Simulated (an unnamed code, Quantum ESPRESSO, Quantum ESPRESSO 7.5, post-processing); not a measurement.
## 1 layers of MgO(001) between Au(100) leads: ballistic transmission

How well does the junction conduct in the ballistic limit? It is: 1 layers of MgO(001) between Au(100) leads.

Program: Quantum ESPRESSO 7.5. Level of theory: plane-wave DFT, LDA, JTH PAW pseudopotentials (cross-check by the unnamed code with PAW datasets). Results are calculated unless marked as measured.

Report form: the programs' logs are mostly left out.

## 1. The structure

The cell holds 15 atoms: 13 Au, 1 O and 1 Mg. Its edges and angles: a = 2.949 Å, b = 2.949 Å, c = 30.220 Å, α = 90.0°, β = 90.0°, γ = 90.0°. It derives from MgO. Regions: left lead, 6 atoms (6 Au); channel, 3 atoms (1 O, 1 Mg and 1 Au); right lead, 6 atoms (6 Au). The structure is stacked along c, and the current runs across the ab planes.

This run has no spin polarisation although its electron count is odd. A spin-polarised state was not tried and may lie lower.

## 2. Self-consistent run

One periodic cell holds a stretch of lead, the junction and more lead; the atoms stay as built.

File scf.in:

```
&control
  prefix = 'scf'
  outdir = './out'
  pseudo_dir = './pseudo'
  calculation = 'scf'
  tprnfor = .true.
/
&system
  ibrav = 0
  nat = 15
  ntyp = 3
  ecutwfc = 45
  ecutrho = 360
  occupations = 'smearing'
  smearing = 'mv'
  degauss = 0.01
/
&electrons
  conv_thr = 1e-07
  mixing_beta = 0.25
  electron_maxstep = 120
  mixing_mode = 'local-TF'
/
ATOMIC_SPECIES
  Au  196.9666  Au.LDA_PW-JTH.UPF
  O   15.9990  O.LDA_PW-JTH.UPF
  Mg  24.3050  Mg.LDA_PW-JTH.UPF
CELL_PARAMETERS angstrom
  2.94863527754790 0.00000000000000 0.00000000000000
  0.00000000000000 2.94863527754790 0.00000000000000
  0.00000000000000 0.00000000000000 30.22000000000000
ATOMIC_POSITIONS crystal
  Au  0.000000000000 0.000000000000 0.000000000000
  Au  0.500000000000 0.500000000000 0.068994043680
  Au  0.000000000000 0.000000000000 0.137988087359
  Au  0.500000000000 0.500000000000 0.206982131039
  Au  0.000000000000 0.000000000000 0.275976174719
  Au  0.500000000000 0.500000000000 0.344970218398
  O   0.500000000000 0.500000000000 0.431005956320
  Mg  0.000000000000 0.000000000000 0.431005956320
  Au  0.500000000000 0.500000000000 0.517041694242
  Au  0.000000000000 0.000000000000 0.586035737922
  Au  0.500000000000 0.500000000000 0.655029781602
  Au  0.000000000000 0.000000000000 0.724023825281
  Au  0.500000000000 0.500000000000 0.793017868961
  Au  0.000000000000 0.000000000000 0.862011912641
  Au  0.500000000000 0.500000000000 0.931005956320
K_POINTS automatic
  8 8 1 0 0 0
```

Command:

```console
$ OMP_NUM_THREADS=1 mpirun -n 4 pw.x -nk 4 -in scf.in > scf.out
```

Numbers from this step:

- free energy: -135863.8368 eV
- Fermi energy: 13.44 eV

Routines nest. By routine:

```csv
routine,calls
PWSCF,1
electrons,1
c_bands,18
cegterg,72
h_psi,450
fftw,54888
vloc_psi,450
calbec,538
s_psi,450
add_vuspsi,450
h_psi:calbec,450
sum_band,18
init_run,1
wfcinit,1
```

The run needed 18 iterations to bring the estimated error under 1e-07 Ry; the largest force on any atom, held or free, is 0.45 eV/Å.

## 3. Transmission with pwcond.x

prefixt takes both regions from one run: the lead from 0 to bdl, the scattering region from bdl to bds (units of alat). ikind = 1 puts the same lead on both sides. The program's T_tot counts both spins in a run without spin; the tables below give T per spin.

File cond.in:

```
&inputcond
  outdir = './out'
  prefixt = 'scf'
  tran_file = 'cond.dat'
  bdl = 2.8284271247
  bds = 10.2488090779
  ikind = 1
  ewind = 4.0
  epsproj = 1e-05
  nz1 = 7
  energy0 = 0.4
  denergy = -0.4
/
15
  0.00000000 0.00000000 0.01562500
  0.00000000 0.12500000 0.06250000
  0.00000000 0.25000000 0.06250000
  0.00000000 0.37500000 0.06250000
  0.00000000 0.50000000 0.03125000
  0.12500000 0.12500000 0.06250000
  0.12500000 0.25000000 0.12500000
  0.12500000 0.37500000 0.12500000
  0.12500000 0.50000000 0.06250000
  0.25000000 0.25000000 0.06250000
  0.25000000 0.37500000 0.12500000
  0.25000000 0.50000000 0.06250000
  0.37500000 0.37500000 0.06250000
  0.37500000 0.50000000 0.06250000
  0.50000000 0.50000000 0.01562500
3
```

Command:

```console
$ OMP_NUM_THREADS=1 mpirun -n 4 pwcond.x -in cond.in > cond.out
```

This step gave:

```
lead channels at the Fermi level, one spin : 0.8281
transmission at the Fermi level, one spin  : 0.3878
conductance                                : 0.3878 G₀
```

Per spin; mean over the k mesh across the current. Open channels, zone mean against energy, zero at the Fermi level:

```csv
energy (eV),"open channels, zone mean"
-0.400,0.797
0.000,0.828
0.400,0.953
```

Per spin; mean over the k mesh across the current. Table of transmission, zone mean by energy, zero at the Fermi level:

```csv
energy (eV),"transmission, zone mean"
-0.400,0.396
0.000,0.388
0.400,0.389
```

At 0.000 eV; k in fractions of b1, b2. Transmission by k point:

```csv
k1,k2,weight,t,channels
0,0,0.01562,0.9913,1
0,0.125,0.0625,0.9392,1
0,0.25,0.0625,0.7688,1
0,0.375,0.0625,0.3384,1
0,0.5,0.03125,0,0
0.125,0.125,0.0625,0.8534,1
0.125,0.25,0.125,0.691,1
0.125,0.375,0.125,0.2995,1
0.125,0.5,0.0625,0.122,1
0.25,0.25,0.0625,0.5492,1
0.25,0.375,0.125,0.1904,1
0.25,0.5,0.0625,0,0
0.375,0.375,0.0625,0.02333,1
0.375,0.5,0.0625,0,0
0.5,0.5,0.01562,0,0
```

Routines nest. By routine:

```csv
routine,calls
PWCOND,1
scatter_forw,90
local,15
compbs,45
compbs_2,45
init,1
poten,1
```

At no point does T exceed the number of channels.

## 4. Transmission with pwcond.x, with nz1 = 1

How much does a setting matter? One run is repeated with a change.

cond.w.in, as its differences from the input of step 3:

```diff
@@ -3,3 +3,3 @@
   prefixt = 'scf'
-  tran_file = 'cond.dat'
+  tran_file = 'cond.w.dat'
   bdl = 2.8284271247
@@ -9,3 +9,3 @@
   epsproj = 1e-05
-  nz1 = 7
+  nz1 = 1
   energy0 = 0.4
```

Command:

```console
$ OMP_NUM_THREADS=1 mpirun -n 4 pwcond.x -in cond.w.in > cond.w.out
```

The changed values were drawn from a wide range, not chosen for quality; the comparison shows what they did here together.

Beside the run it was changed from:

```csv
quantity,this run,unchanged run,difference
"transmission at the Fermi level, one spin",0.4176,0.3878,0.030
"lead channels at the Fermi level, one spin",0.7656,0.8281,-0.062
```

Over all energies T moves by up to 0.039, at -0.4 eV.

The physical values in this table move by up to 7.7 %.

## 5. Cross-check with the unnamed code

As a check, the same structure is run in the unnamed code.

Level of this step: plane-wave DFT, LDA, unnamed-code PAW (unnamed code).

File input.yaml:

```yaml
crystal:
  lattice:
    - [2.9486352775, 0.0, 0.0]
    - [0.0, 2.9486352775, 0.0]
    - [0.0, 0.0, 30.22]
  atoms:
    - { symbol: Au, position: [0.0, 0.0, 0.0] }
    - { symbol: Au, position: [0.5, 0.5, 0.0689940437] }
    - { symbol: Au, position: [0.0, 0.0, 0.1379880874] }
    - { symbol: Au, position: [0.5, 0.5, 0.206982131] }
    - { symbol: Au, position: [0.0, 0.0, 0.2759761747] }
    - { symbol: Au, position: [0.5, 0.5, 0.3449702184] }
    - { symbol: O, position: [0.5, 0.5, 0.4310059563] }
    - { symbol: Mg, position: [0.0, 0.0, 0.4310059563] }
    - { symbol: Au, position: [0.5, 0.5, 0.5170416942] }
    - { symbol: Au, position: [0.0, 0.0, 0.5860357379] }
    - { symbol: Au, position: [0.5, 0.5, 0.6550297816] }
    - { symbol: Au, position: [0.0, 0.0, 0.7240238253] }
    - { symbol: Au, position: [0.5, 0.5, 0.793017869] }
    - { symbol: Au, position: [0.0, 0.0, 0.8620119126] }
    - { symbol: Au, position: [0.5, 0.5, 0.9310059563] }
kpoints:
  mp_grid: { grid: [8, 8, 1] }
hamiltonian:
  xc: lda
scf:
  occupations: { method: fermi_dirac, width: 0.1 }
  convergence: { dr2_threshold: 1.0e-08 }
output:
  transmission: { leads: [[0, 2]], e_range: [-0.4, 0.4], de: 0.4, kmesh: [8, 8] }
  write_potential: true
  write_density: true
  volumetric_format: npy
```

Command:

```console
$ dft run input.yaml --threads 4 --pin off --max-ram 8192MiB --backend cpu --events-out ev --progress --plain --runs-dir out
```

It took 19 s on 4 threads; peak memory 1.2 GiB; 70 s of CPU time.

Read from the output:

```
free energy                                  : -169701.7942 eV
energy at zero smearing                      : -169701.7234 eV
smearing term TS                             : 0.1416 eV
Fermi energy                                 : 17.24 eV
symmetry operations                          : 16
transmission at the Fermi level, one spin    : 0.4032
lead channels at the Fermi level, one spin   : 0.8906
step of the lead's Hamiltonian over a period : 3.9 meV
```

Per spin; mean over the k mesh across the current. Transmission, zone mean against energy, zero at the Fermi level:

```csv
energy (eV),"transmission, zone mean"
-0.400,0.405
0.000,0.403
0.400,0.414
```

Per spin; mean over the k mesh across the current. Open channels, zone mean against energy, zero at the Fermi level:

```csv
energy (eV),"open channels, zone mean"
-0.400,0.828
0.000,0.891
0.400,1.02
```

The unnamed code finds T = 0.403 against pwcond's 0.388.

## 6. All levels side by side

All levels:

```csv
step,T at the Fermi level (per spin),conductance (G0),r.m.s. T(E) from the first,CPU time of the step (s),peak memory (GiB)
unnamed code,0.4032,-,0,69.77,1.217
pwcond,0.3878,0.3878,0.01775,-,-
"pwcond, changed setting",0.4176,0.4176,0.01951,-,-
```

Per spin; mean over the k mesh across the current. Transmission, zone mean against energy, zero at the Fermi level:

```csv
energy (eV),unnamed code,pwcond,"pwcond, changed setting"
-0.400,0.405,0.396,0.435
0.000,0.403,0.388,0.418
0.400,0.414,0.389,0.422
```

## 7. The arithmetic

The Landauer sum over the mesh, Σ w T = 0.1250 × 0.691 + 0.0625 × 0.939 + 0.0625 × 0.853 + … = 0.3878.

G = 0.388 × 77.48 µS = 30 µS a cell. Times the area of 8.694 Å², the resistance-area product is A/G = 2.89 fΩ m², the leads' contact resistance included.

Free electrons at 1 an atom (4 atoms in 72.5 Å³) have k_F = 1.178 1/Å and offer A k_F²/4π = 0.96 channels per spin; the lead has 0.83 on this mesh.

## 8. Summary of results

- conductance from T at the Fermi level, a cell (G₀ = 2e²/h): 0.388 G₀
- conductance per area: 346 S/μm²
- lead channels per spin: 0.83
- the same conductance by the unnamed code: 0.403 G₀

**Reading.** The junction conducts 0.388 G₀ a cell at the Fermi level (LDA, JTH PAW). At the Fermi level the junction passes 47 % of what the leads offer. At the Fermi level pwcond and the unnamed code differ by 3.8 %, a close match. The codes count unlike numbers of lead channels on 6 % of the mesh. The mean rests on 15 distinct points, the heaviest weighing 0.12, and the mesh was not tested, so even the second digit is unsure. Over -0.4 to 0.4 eV, T lies between 0.39 and 0.40 per spin. The geometry is as built, not relaxed, and the leads are short. A semilocal barrier gap is too small, so real barriers mostly pass less. Spin-orbit coupling is left out; depending on the atoms that carry the levels of interest, it can split and shift them by tenths of an eV to an eV or more.

[Logs are printed without paths, hosts, clocks, repeated set-up lines and the standing remarks that a program may print on its own settings, such as how far it seeks lower states.]

[Hosts, paths, dates, database ids (printed as entryN), source tags and the programs' standing remarks are cut or masked in the printed files.]

[Maps of the electrostatic potential energy from the unnamed code leave out the sawtooth potential of an applied field or a dipole correction, so their vacuum need not be flat; planar profiles and work functions include it.]
